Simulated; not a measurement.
# SiC(111) slab, H on both faces (350 atoms): from LDA to hybrid functionals

Wanted: a ladder of functionals for SiC(111) slab, H on both faces (350 atoms) at one geometry.

Method: Kohn-Sham DFT, PBE+D4, PAW (set soft_2), plane waves.

## Step 1: Starting point

The cell holds 350 atoms: 150 Si, 150 C and 50 H. Its edges and angles: a = 15.415 Å, b = 15.415 Å, c = 25.786 Å, α = 90.0°, β = 90.0°, γ = 60.0°. It derives from SiC (zinc-blende). Zinc-blende SiC (a = 4.36 Å), (111) slab of 12 atomic planes, 5 x 5 surface cells, H on the broken bonds of both faces, 10 Å of vacuum; displaced by a Gaussian of 0.02 Å. Regions: slab, 300 atoms (150 Si and 150 C); hydrogen, 50 atoms (50 H). Vacuum lies along c.

Limits known from the start: Beside vacuum, support functions can miss their usual error bounds without a warning. The Brillouin zone is sampled at Γ only, in a cell whose shortest periodic width is 13 Å.

## Step 2: Plane-wave single point

The first run fixes the reference, at a cutoff of 420 eV.

Contents of input.yaml:

```yaml
crystal:
  lattice:
    - [15.41493, 0.0, 0.0]
    - [7.70746, 13.34972, 0.0]
    - [0.0, 0.0, 25.78555]
  atoms:
    - { symbol: Si, position: [0.13199, 0.1322, 0.26044] }
    - { symbol: C, position: [0.20097, 0.0003, 0.23761] }
    - { symbol: Si, position: [0.06336, 0.06719, 0.35706] }
    - { symbol: C, position: [0.13215, 0.13496, 0.33422] }
    - { symbol: Si, position: [0.00252, 0.99987, 0.45598] }
    - { symbol: C, position: [0.06699, 0.06648, 0.43103] }
    - { symbol: Si, position: [0.13494, 0.13095, 0.55426] }
    - { symbol: C, position: [0.00082, 0.99835, 0.52902] }
    - { symbol: Si, position: [0.06639, 0.06769, 0.65153] }
    - { symbol: C, position: [0.13043, 0.13619, 0.62672] }
    - { symbol: Si, position: [0.00032, 0.00106, 0.74912] }
    - { symbol: C, position: [0.06701, 0.06642, 0.7238] }
    - { symbol: Si, position: [0.13369, 0.33269, 0.26091] }
    - { symbol: C, position: [0.19927, 0.19942, 0.23769] }
    - { symbol: Si, position: [0.06596, 0.26629, 0.35897] }
    - { symbol: C, position: [0.13324, 0.33477, 0.3344] }
    - { symbol: Si, position: [0.99972, 0.20065, 0.45594] }
    - { symbol: C, position: [0.06688, 0.26846, 0.42964] }
    - { symbol: Si, position: [0.13407, 0.33184, 0.55218] }
    - { symbol: C, position: [0.99829, 0.19943, 0.52936] }
    - { symbol: Si, position: [0.06735, 0.26583, 0.65033] }
    - { symbol: C, position: [0.1338, 0.33195, 0.62689] }
    - { symbol: Si, position: [0.99919, 0.19992, 0.74956] }
    - { symbol: C, position: [0.06544, 0.26574, 0.7237] }
    - { symbol: Si, position: [0.1329, 0.53339, 0.26065] }
    - { symbol: C, position: [0.19953, 0.39827, 0.23676] }
    - { symbol: Si, position: [0.06875, 0.46786, 0.3588] }
    - { symbol: C, position: [0.1363, 0.5326, 0.3346] }
    - { symbol: Si, position: [0.00284, 0.39777, 0.45528] }
    - { symbol: C, position: [0.06493, 0.46623, 0.43161] }
    - { symbol: Si, position: [0.13465, 0.53187, 0.55332] }
    - { symbol: C, position: [0.00047, 0.3975, 0.5287] }
    [... 312 atom lines left out ...]
    - { symbol: H, position: [0.99782, 0.40201, 0.19403] }
    - { symbol: H, position: [0.79798, 0.40138, 0.80604] }
    - { symbol: H, position: [0.00243, 0.59939, 0.19459] }
    - { symbol: H, position: [0.80091, 0.60214, 0.80528] }
    - { symbol: H, position: [0.00099, 0.79808, 0.19432] }
    - { symbol: H, position: [0.79832, 0.7993, 0.8044] }
kpoints:
  mp_grid: { grid: [1, 1, 1] }
hamiltonian:
  xc: pbe
  dispersion: d4
scf:
  occupations: { method: fermi_dirac, width: 0.025 }
output:
  forces: true
  populations: true
  dos:
    method: { smearing: { sigma: 0.08 } }
    de: 0.1
    projected:
      site_lists:
        C: [C]
        H: [H]
        Si: [Si]
        hydrogen: [300, 301, 302, 303, 304, 305, 306, 307, 308, 309, 310, 311, 312, 313, 314, 315, 316, 317, 318, 319, 320, 321, 322, 323, 324, 325, 326, 327, 328, 329, 330, 331, 332, 333, 334, 335, 336, 337, 338, 339, 340, 341, 342, 343, 344, 345, 346, 347, 348, 349]
  eigenvalues: true
  write_density: true
  write_potential: true
  volumetric_format: npy
```

The run is started by

```
dft run input.yaml --threads 32 --pin off --max-ram 143360MiB --backend cuda --events-out ev --progress --plain --runs-dir out
```

Numbers of over 12 decimals in the logs are rounded to 6 here.

Log:

```text
Engine: dft, aarch64-unknown-linux-gnu
Pseudopotentials: kind: paw
Pseudopotential: Si, paw, valence charge 4, recommended cutoff 420 eV (normal), Si.paw
Pseudopotential: C, paw, valence charge 4, recommended cutoff 420 eV (normal), C.paw
Pseudopotential: H, paw, valence charge 1, recommended cutoff 420 eV (normal), H.paw
[... 5 lines on functional and potentials left out ...]
device memory: the entry about to start is reckoned to put 15.6 GiB on a device that reports 182.5 GiB free
GPU FFT provider: cuFFT
GPU libraries: cuBLAS 13.8.1, cuFFT 12.4.0, cuSOLVER 12.3.2
GPU matrix products: emulated (plane waves: as basis.precision tells), large ones in fixed point in workspaces of 1.00 GiB
Crystal: 350 atoms, lattice volume = 5306.279 Å³
Basis set: ecut = 420 eV, 103683 PW (Γ), exchange–correlation on 216×216×360 points (8 copies of the dense FFT grid, shifted against one another)
Bands: 975, of which v1, the nominal top of the filled ones, is band 625 counted from 1 (624 counted from 0)
Symmetry: 1 space group operations
Space group: P1 (ITA 1), of the structure as read, at distance tolerance 1.7e-4 Å
k-points: 1
[... 7 lines on functional and potentials left out ...]
Initial density: superposition of atomic densities (neutral atoms: chi_scale 0, normalization atom), corrected by the library's trained network
Initial wavefunctions: pseudopotential atomic-orbital guess
GPU buffer pool allocated for 2099520 grid points (all kernels)
GPU transforms: local potential and band sums: pruned to the plane-wave sphere, on 108×108×180
Functional: x = pbe(κ = 0.804, μ = 0.219515), c = pbe(β = 0.066725)
SCF iter   1: F=—  HF=-133952.582077 eV  |F-HF|=—  |Δ(HF+E_count)|=         —  Δρ=3.26e-3  dr2=4.29e0  ethr=1.77e-3  ⟨swp⟩=7.0  Hψ=5065  notcnv=0  defer=313
preconditioner: auto → Resta (q_TF=auto, 2.144 Å⁻¹)  ε∞=3.3  [insulator: Δε(μ)=1.853 eV  Ē_g=11.823 eV  σ=0.025 eV  W_gap=1.00  n_scr=880 (ndim 8)  ℏωp=18.0 eV  f_vac=0.329  D(μ)=0.00/eV (n_scr^D=0)  ε∞_Penn≈3.3  vacuum switching on, ρ_ref=1.0e-2 e/Å³]
SCF iter   2: F=—  HF=-133951.914936 eV  |F-HF|=—  |Δ(HF+E_count)|=   6.67e-1  Δρ=1.11e-3  dr2=1.17e-1  ethr=3.43e-4  ⟨swp⟩=2.0  Hψ=1124  notcnv=0  defer=338
SCF iter   3: F=—  HF=-133951.922620 eV  |F-HF|=—  |Δ(HF+E_count)|=   7.68e-3  Δρ=6.27e-4  dr2=2.75e-2  ethr=9.36e-6  ⟨swp⟩=2.0  Hψ=1247  notcnv=0  defer=344
SCF iter   4: F=—  HF=-133951.919758 eV  |F-HF|=—  |Δ(HF+E_count)|=   2.86e-3  Δρ=2.31e-4  dr2=8.03e-3  ethr=2.20e-6  ⟨swp⟩=2.0  Hψ=1256  notcnv=0  defer=344
SCF iter   5: F=—  HF=-133951.925780 eV  |F-HF|=—  |Δ(HF+E_count)|=   6.02e-3  Δρ=5.93e-5  dr2=3.52e-4  ethr=6.42e-7  ⟨swp⟩=2.0  Hψ=1026  notcnv=0  defer=344
SCF iter   6: F=—  HF=-133951.925786 eV  |F-HF|=—  |Δ(HF+E_count)|=   6.16e-6  Δρ=2.17e-5  dr2=3.48e-5  ethr=2.82e-8  ⟨swp⟩=3.0  Hψ=1876  notcnv=0  defer=344
SCF iter   7: F=—  HF=-133951.925433 eV  |F-HF|=—  |Δ(HF+E_count)|=   3.53e-4  Δρ=6.79e-6  dr2=3.78e-6  ethr=2.78e-9  ⟨swp⟩=2.0  Hψ=1600  notcnv=0  defer=344
SCF iter   8: F=—  HF=-133951.925433 eV  |F-HF|=—  |Δ(HF+E_count)|=   5.66e-7  Δρ=2.04e-6  dr2=2.21e-7  ethr=3.02e-10  ⟨swp⟩=2.0  Hψ=1106  notcnv=0  defer=344
SCF iter   9: F=-133951.925434 eV  HF=-133951.925434 eV  |F-HF|=1.48e-8  |Δ(HF+E_count)|=   9.05e-8  Δρ=6.26e-7  dr2=3.10e-8  ethr=8.00e-12  ⟨swp⟩=38.0  Hψ=11753  notcnv=0
SCF 1 converged in 9 iterations: F = -133951.925434 eV  dr2 = 3.10e-8
  greatest PAW one-centre occupation: 0.653 electrons in one spin orbital (limit 2), on the C atom at site 181 (counted from 0), in its partial waves of l = 0
WARN: The output density's exchange-correlation potential varies sharply where the density is thin. Do not read a vacuum level from v_tot or v_xc, or from such a field of the output density. On a cell that repeats whose density bears no net charge and no dipole along the vacuum's axis use v_es (v_loc + v_h of the components); [...]
SCF converged after 9 iterations
Free energy (F): -133951.925434 eV
Harris-Foulkes:  -133951.925434 eV  (|F-HF|=1.48e-8)
Internal energy: -133951.925434 eV  (E = F + TS)
E sigma→0 (E₀):  -133951.925434 eV
Fermi energy:    4.704654 eV
--- Per-component energies (eV) ---
  E_band       = -2736.181157
  E_kinetic    = 21024.084860
  E_local      = -469630.665653  (includes V_loc(G=0)·N_el)
  E_nonlocal   = 7873.330563
  E_hartree    = 228186.069725
  E_xc         = -16253.055818
  E_vxc        = -16952.391564  (∫ρ·V_xc dr)
  E_paw        = -91847.025282  (= ΣΔE_a)
  E_vpaw       = -1422.642137  (= ΣTr[D̂ρ^β])
  E_aug_tail   = -0.063111  (compensation charges beyond the density's cutoff)
  E_ewald      = 186786.077928
  E_disp       = -90.678646  (pairwise vdW)
  E_smearing   = -0.000000  (= −TS)
  E_closure    = 0.000000  (closes the sum)
  Σ components = -133951.925434   (vs F -133951.925434, Δ=0.00e0)
--- Forces (eV/Å), atoms counted from 1 ---
[... 350 lines of forces left out ...]
  max |Σ_I F_I| component: 1.37e-4 eV/Å
--- Band table (eV) ---
[... left out ...]
--- Löwdin populations: 350 sites ---
  site symbol       q [e]
[... 350 lines, one an atom, left out ...]
  spilling = 0.010238 (of n_electrons = 1250.000000)
```

Elapsed: 6 s, on 1 × NVIDIA GB200 with 32 threads of Arm Neoverse V2, shared host; peak memory 2.3 GiB; 46 s of CPU time.

In the SCF lines HF is the Harris–Foulkes energy and dr2 the Hartree energy of the density residual, in eV; the loop may stop once dr2 is under the threshold and the program's other checks hold. Hψ counts applications of the Hamiltonian.

That memory is the host's; the program planned up to 15.6 GiB on the GPU. Forces of this run were stored rounded, and per-atom blocks of the log weren't kept.

The program notes that the exchange-correlation potential is rough where the density is thin.

The run gave:

| Item | Value |
| --- | --- |
| free energy | -133951.9254 eV |
| free energy per atom | -382.7198 eV/atom |
| SCF cycles | 9 |
| r.m.s. force component | 0.6358 eV/Å |
| longest force | 3.972 eV/Å |
| Fermi energy | 4.705 eV |
| gap (highest filled to lowest empty level) | 1.718 eV |
| spilling of the projection | 0.01024 |

The r.m.s. force component of 0.64 eV/Å sets the scale for the differences below.

## Step 3: Functional HSE06+D4

HSE06 mixes in a quarter of exact exchange at short range, which counters self-interaction, at a higher cost. Besides, the parameters of the dispersion term change with the functional.

This step: Kohn-Sham DFT, HSE06+D4, PAW (set soft_2), plane waves.

Edit input.yaml of step 2 so:

```diff
@@ -10,3 +10,3 @@
 hamiltonian:
-  xc: pbe
+  xc: hse06
   dispersion: d4
@@ -27,4 +27 @@
   eigenvalues: true
-  write_density: true
-  write_potential: true
-  volumetric_format: npy
```

Log:

```text
[...]
GPU FFT provider: cuFFT
GPU libraries: cuBLAS 13.8.1, cuFFT 12.4.0, cuSOLVER 12.3.2
[...]
Crystal: 350 atoms, lattice volume = 5306.279 Å³
Basis set: ecut = 420 eV, 103683 PW (Γ), exchange–correlation on 216×216×360 points (8 copies of the dense FFT grid, shifted against one another)
Bands: 975, of which v1, the nominal top of the filled ones, is band 625 counted from 1 (624 counted from 0)
Symmetry: 1 space group operations
[...]
k-points: 1
[...]
GPU buffer pool allocated for 2099520 grid points (all kernels)
[...]
SCF iter   1: F=—  HF=-133943.264812 eV  |F-HF|=—  |Δ(HF+E_count)|=         —  Δρ=3.27e-3  dr2=4.06e0  ethr=1.77e-3  ⟨swp⟩=13.0  Hψ=7123  notcnv=0  reapply=1
[...]
SCF iter   6: F=—  HF=-133942.653987 eV  |F-HF|=—  |Δ(HF+E_count)|=   1.51e-3  Δρ=9.43e-5  dr2=1.04e-3  ethr=1.83e-7  ⟨swp⟩=7.0  Hψ=2094  notcnv=0  defer=21
SCF iter   7: F=-133942.654171 eV  HF=-133942.654196 eV  |F-HF|=2.50e-5  |Δ(HF+E_count)|=   2.09e-4  Δρ=4.34e-5  dr2=1.75e-4  ethr=8.33e-8  ⟨swp⟩=5.0  Hψ=1896  notcnv=0  defer=29
SCF 1 stopped early in 7 iterations: F = -133942.654171 eV  dr2 = 1.75e-4
[...]
GPU FFT provider: cuFFT
GPU libraries: cuBLAS 13.8.1, cuFFT 12.4.0, cuSOLVER 12.3.2
[...]
GPU buffer pool allocated for 2099520 grid points (all kernels)
[...]
Exchange kernel: α = 0.2500, screened, ω = 0.2079 Å⁻¹, Wigner–Seitz truncation, v(0) = 1032.5613 eV·Å³, q-mesh 1×1×1, nearest image of the exchange supercell L = 15.41 Å, pair-density grid 64×64×120, without the augmentation charges, whose exchange is taken in its separable form (sized by the pseudopotential files, [...]
Frozen-core exchange: fock
SCF iter   1: F=—  HF=-134039.506575 eV  |F-HF|=—  |Δ(HF+E_count)|=         —  Δρ=4.36e-3  dr2=6.01e-1  ethr=1.40e-7  ⟨swp⟩=20.0  Hψ=8678  notcnv=55  reapply=1
[...]
SCF iter   7: F=—  HF=-134039.609219 eV  |F-HF|=—  |Δ(HF+E_count)|=   4.12e-3  Δρ=6.81e-5  dr2=2.60e-4  ethr=4.62e-8  ⟨swp⟩=6.0  Hψ=2765  notcnv=0  defer=13
SCF iter   8: F=-134039.609133 eV  HF=-134039.609141 eV  |F-HF|=8.14e-6  |Δ(HF+E_count)|=   7.82e-5  Δρ=1.28e-5  dr2=2.44e-5  ethr=1.97e-8  ⟨swp⟩=3.0  Hψ=1825  notcnv=0  defer=16
SCF 2 stopped early in 8 iterations: F = -134039.609133 eV  dr2 = 2.44e-5
  Residual-converged pass: ⟨swp⟩=5.0  Hψ=2875  notcnv=0  max |occ|·‖R‖ = 6.2e-6 eV (tolerance 6.7e-6 eV)  dr2=2.36e-5  dr2_onsite=9.16e-8  max |Δocc| = 0.0e0
[...]
hybrid outer 1: dexx = +4.036e-1 eV, tail = 1.36e-4 eV
GPU FFT provider: cuFFT
GPU libraries: cuBLAS 13.8.1, cuFFT 12.4.0, cuSOLVER 12.3.2
[...]
GPU buffer pool allocated for 2099520 grid points (all kernels)
[...]
Frozen-core exchange: fock
SCF iter   1: F=—  HF=-134039.606314 eV  |F-HF|=—  |Δ(HF+E_count)|=         —  Δρ=9.68e-6  dr2=1.37e-5  ethr=5.44e-8  ⟨swp⟩=20.0  Hψ=4662  notcnv=17  reapply=1
[...]
SCF iter   4: F=-134039.606314 eV  HF=-134039.606314 eV  |F-HF|=1.00e-8  |Δ(HF+E_count)|=   1.10e-7  Δρ=7.44e-7  dr2=3.68e-8  ethr=4.86e-11  ⟨swp⟩=6.0  Hψ=1931  notcnv=0  defer=23
SCF 3 converged in 4 iterations: F = -134039.606314 eV  dr2 = 3.68e-8
[...]
hybrid outer 2: dexx = +1.371e-6 eV, tail = 7.94e-8 eV, Δε = 9.94e-4 eV (about 3.17e-5 eV left of the loop's levels), ΔF = 2.82e-3 eV/Å (tail 3.08e-4)
hybrid SCF converged: 2 outer / 12 inner (+7 warm-up), last move |dexx| = 1.37e-6 eV, tail = 7.94e-8 eV
Stability not checked: this state was not tested for a lower state beside it, because the functional holds exact exchange (a hybrid, or Hartree-Fock), whose exchange loop this test does not read (fock_operator; see scf.lower_state_search)
Free energy (F): -134039.606314 eV
Frozen-core exchange: fock
[...]
Internal energy: -134039.606314 eV  (E = F + TS)
E sigma→0 (E₀):  -134039.606314 eV
Fermi energy:    4.547109 eV
[...]
Σ components = -134039.606314   (vs F -134039.606314, Δ=0.00e0)
--- Forces (eV/Å), atoms counted from 1 ---
[... 350 lines of forces left out ...]
  max |Σ_I F_I| component: 1.34e-4 eV/Å
--- Band table (eV) ---
[... left out ...]
--- Löwdin populations: 350 sites ---
  site symbol       q [e]
[... 350 lines, one an atom, left out ...]
  spilling = 0.010750 (of n_electrons = 1250.000000)
```

Wall time 41 s (1 × NVIDIA GB200 with 32 threads); peak memory 7.1 GiB; 2.7 min of CPU time.

That memory is the host's; the program planned up to 22.1 GiB on the GPU.

Forces differ from the reference by 51 meV/Å r.m.s., 8.0 % of their size; the gap by +0.93 eV. It took 41 s and 19 cycles; the reference's time can't be set against it, since the two runs asked for unlike analyses.

Numbers from this run:

| Item | Value |
| --- | --- |
| free energy | -134039.6063 eV |
| free energy per atom | -382.9703 eV/atom |
| SCF cycles | 19 |
| r.m.s. force component | 0.6562 eV/Å |
| longest force | 4.064 eV/Å |
| Fermi energy | 4.547 eV |
| gap (highest filled to lowest empty level) | 2.648 eV |
| spilling of the projection | 0.01075 |

Length of the force by element:

| element | coordination | atoms | mean length of the force (eV/Å) | spread | least | most |
| --- | --- | --- | --- | --- | --- | --- |
| C | all | 150 | 1.09 | 0.607 | 0.138 | 4.06 |
| H | all | 50 | 0.547 | 0.523 | 0.0443 | 2.62 |
| Si | all | 150 | 1.04 | 0.433 | 0.211 | 2.43 |

Löwdin charges by element (they lack the spilled electrons, 0.038 e an atom on average):

| element | coordination | atoms | mean charge (e) | spread | least | most |
| --- | --- | --- | --- | --- | --- | --- |
| C | all | 150 | -0.997 | 0.0225 | -1.04 | -0.937 |
| H | all | 50 | 0.053 | 0.154 | -0.111 | 0.226 |
| Si | all | 150 | 1.07 | 0.0544 | 0.933 | 1.14 |

By region:

| region | atoms | mean length of the force (eV/Å) |
| --- | --- | --- |
| slab | 300 | 1.06 |
| hydrogen | 50 | 0.547 |

States in the cell by windows of 1 eV, zero at the Fermi level; some projections on atomic orbitals stand beside the total:

| from (eV) | to (eV) | total | C p | Si p | Si s | C s |
| --- | --- | --- | --- | --- | --- | --- |
| -18 | -17 | 27.3 | 1.4 | 5.4 | 10.0 | 10.1 |
| -17 | -16 | 28.8 | 2.0 | 7.2 | 8.1 | 10.8 |
| -16 | -15 | 71.6 | 5.0 | 18.8 | 16.7 | 29.1 |
| -15 | -14 | 74.1 | 3.9 | 20.2 | 12.4 | 35.3 |
| -14 | -13 | 92.3 | 3.1 | 29.0 | 7.3 | 49.3 |
| -13 | -12 | 3.3 | 0.0 | 1.1 | 0.1 | 1.9 |
| -12 | -11 | 0.0 | 0.0 | 0.0 | 0.0 | 0.0 |
| -11 | -10 | 28.8 | 13.6 | 7.2 | 6.3 | 0.9 |
| -10 | -9 | 118.4 | 56.5 | 17.8 | 33.0 | 5.8 |
| -9 | -8 | 68.6 | 32.7 | 9.9 | 14.4 | 7.3 |
| -8 | -7 | 58.7 | 29.1 | 14.0 | 5.7 | 6.2 |
| -7 | -6 | 116.7 | 62.5 | 35.2 | 6.7 | 4.4 |
| -6 | -5 | 113.3 | 63.2 | 33.4 | 5.2 | 3.9 |
| -5 | -4 | 169.9 | 103.7 | 47.9 | 5.5 | 4.0 |
| -4 | -3 | 142.1 | 95.8 | 34.6 | 1.8 | 2.2 |
| -3 | -2 | 107.2 | 82.1 | 19.9 | 0.3 | 0.4 |
| -2 | -1 | 26.3 | 22.2 | 3.0 | 0.0 | 0.0 |
| -1 | 1 | 0.0 | 0.0 | 0.0 | 0.0 | 0.0 |
| 1 | 2 | 12.4 | 0.4 | 6.4 | 0.2 | 3.3 |
| 2 | 3 | 29.0 | 3.0 | 13.3 | 1.1 | 5.6 |
| 3 | 4 | 72.5 | 8.7 | 26.5 | 3.2 | 8.6 |
| 4 | 5 | 149.3 | 25.9 | 53.4 | 12.1 | 9.4 |

The curve was stored every 0.10 eV, coarse against its broadening of 0.08 eV, so these counts are rough.

Between -19 and -18 eV lie 3 more states.

Not all projections were asked for or kept, so they needn't add up to the total.

The levels nearest the highest filled one (over half full), pooled over k-points and spins:

| level less the highest filled one (eV) | occupation |
| --- | --- |
| -0.476 | 2 |
| -0.462 | 2 |
| -0.349 | 2 |
| -0.339 | 2 |
| -0.0758 | 2 |
| 0 | 2 |
| 2.65 | 0 |
| 2.66 | 0 |
| 2.69 | 0 |
| 2.70 | 0 |
| 2.73 | 0 |
| 2.76 | 0 |

## Step 4: Functional r2SCAN+D4 (500 eV)

The meta-GGA r2SCAN uses the kinetic energy density as well as the density and its gradient. Besides, the parameters of the dispersion term change with the functional and the cutoff goes from 420 to 500 eV.

This step: Kohn-Sham DFT, r2SCAN+D4, PAW (set soft_2), plane waves.

Edit input.yaml of step 3 so:

```diff
@@ -10,3 +10,3 @@
 hamiltonian:
-  xc: hse06
+  xc: r2scan
   dispersion: d4
```

Log:

```text
[...]
GPU FFT provider: cuFFT
GPU libraries: cuBLAS 13.8.1, cuFFT 12.4.0, cuSOLVER 12.3.2
[...]
Crystal: 350 atoms, lattice volume = 5306.279 Å³
Basis set: ecut = 500 eV, 134699 PW (Γ), exchange–correlation on 480×480×768 points (64 copies of the dense FFT grid, shifted against one another)
Bands: 975, of which v1, the nominal top of the filled ones, is band 625 counted from 1 (624 counted from 0)
Symmetry: 1 space group operations
[...]
k-points: 1
[...]
GPU buffer pool allocated for 2764800 grid points (all kernels)
[...]
SCF iter   1: F=—  HF=-134518.461053 eV  |F-HF|=—  |Δ(HF+E_count)|=         —  Δρ=5.75e-3  dr2=5.67e0  dr2_τ=3.00e1  ethr=1.77e-3  ⟨swp⟩=7.0  Hψ=5131  notcnv=0  defer=316
[...]
SCF iter   8: F=—  HF=-134522.975190 eV  |F-HF|=—  |Δ(HF+E_count)|=   6.71e-6  Δρ=1.83e-6  dr2=3.06e-7  dr2_τ=1.86e-8  ethr=2.78e-10  ⟨swp⟩=2.0  Hψ=1255  notcnv=0  defer=344
SCF iter   9: F=-134522.975191 eV  HF=-134522.975191 eV  |F-HF|=1.63e-8  |Δ(HF+E_count)|=   2.96e-7  Δρ=7.03e-7  dr2=4.41e-8  dr2_τ=3.42e-9  ethr=8.00e-12  ⟨swp⟩=28.0  Hψ=9327  notcnv=0
SCF 1 converged in 9 iterations: F = -134522.975191 eV  dr2 = 4.41e-8
[...]
SCF converged after 9 iterations
Free energy (F): -134522.975191 eV
[...]
Internal energy: -134522.975191 eV  (E = F + TS)
E sigma→0 (E₀):  -134522.975191 eV
Fermi energy:    4.739759 eV
[...]
Σ components = -134522.975191   (vs F -134522.975191, Δ=0.00e0)
--- Forces (eV/Å), atoms counted from 1 ---
[... 350 lines of forces left out ...]
  max |Σ_I F_I| component: 6.95e-5 eV/Å
--- Band table (eV) ---
[... left out ...]
--- Löwdin populations: 350 sites ---
  site symbol       q [e]
[... 350 lines, one an atom, left out ...]
  spilling = 0.010876 (of n_electrons = 1250.000000)
```

It took 7.2 s on 1 × NVIDIA GB200 with 32 threads; peak memory 2.6 GiB; 47 s of CPU time.

That memory is the host's; the program planned up to 19.9 GiB on the GPU.

Forces differ from the reference by 52 meV/Å r.m.s., 8.2 % of their size; the gap by +0.35 eV.

[end of part 1 of 3]

[Logs are printed without paths, hosts, clocks, repeated set-up lines and the standing remarks that a program may print on its own settings, such as how far it seeks lower states.]

[Hosts, paths, dates, database ids (printed as entryN), source tags and the programs' standing remarks are cut or masked in the printed files.]
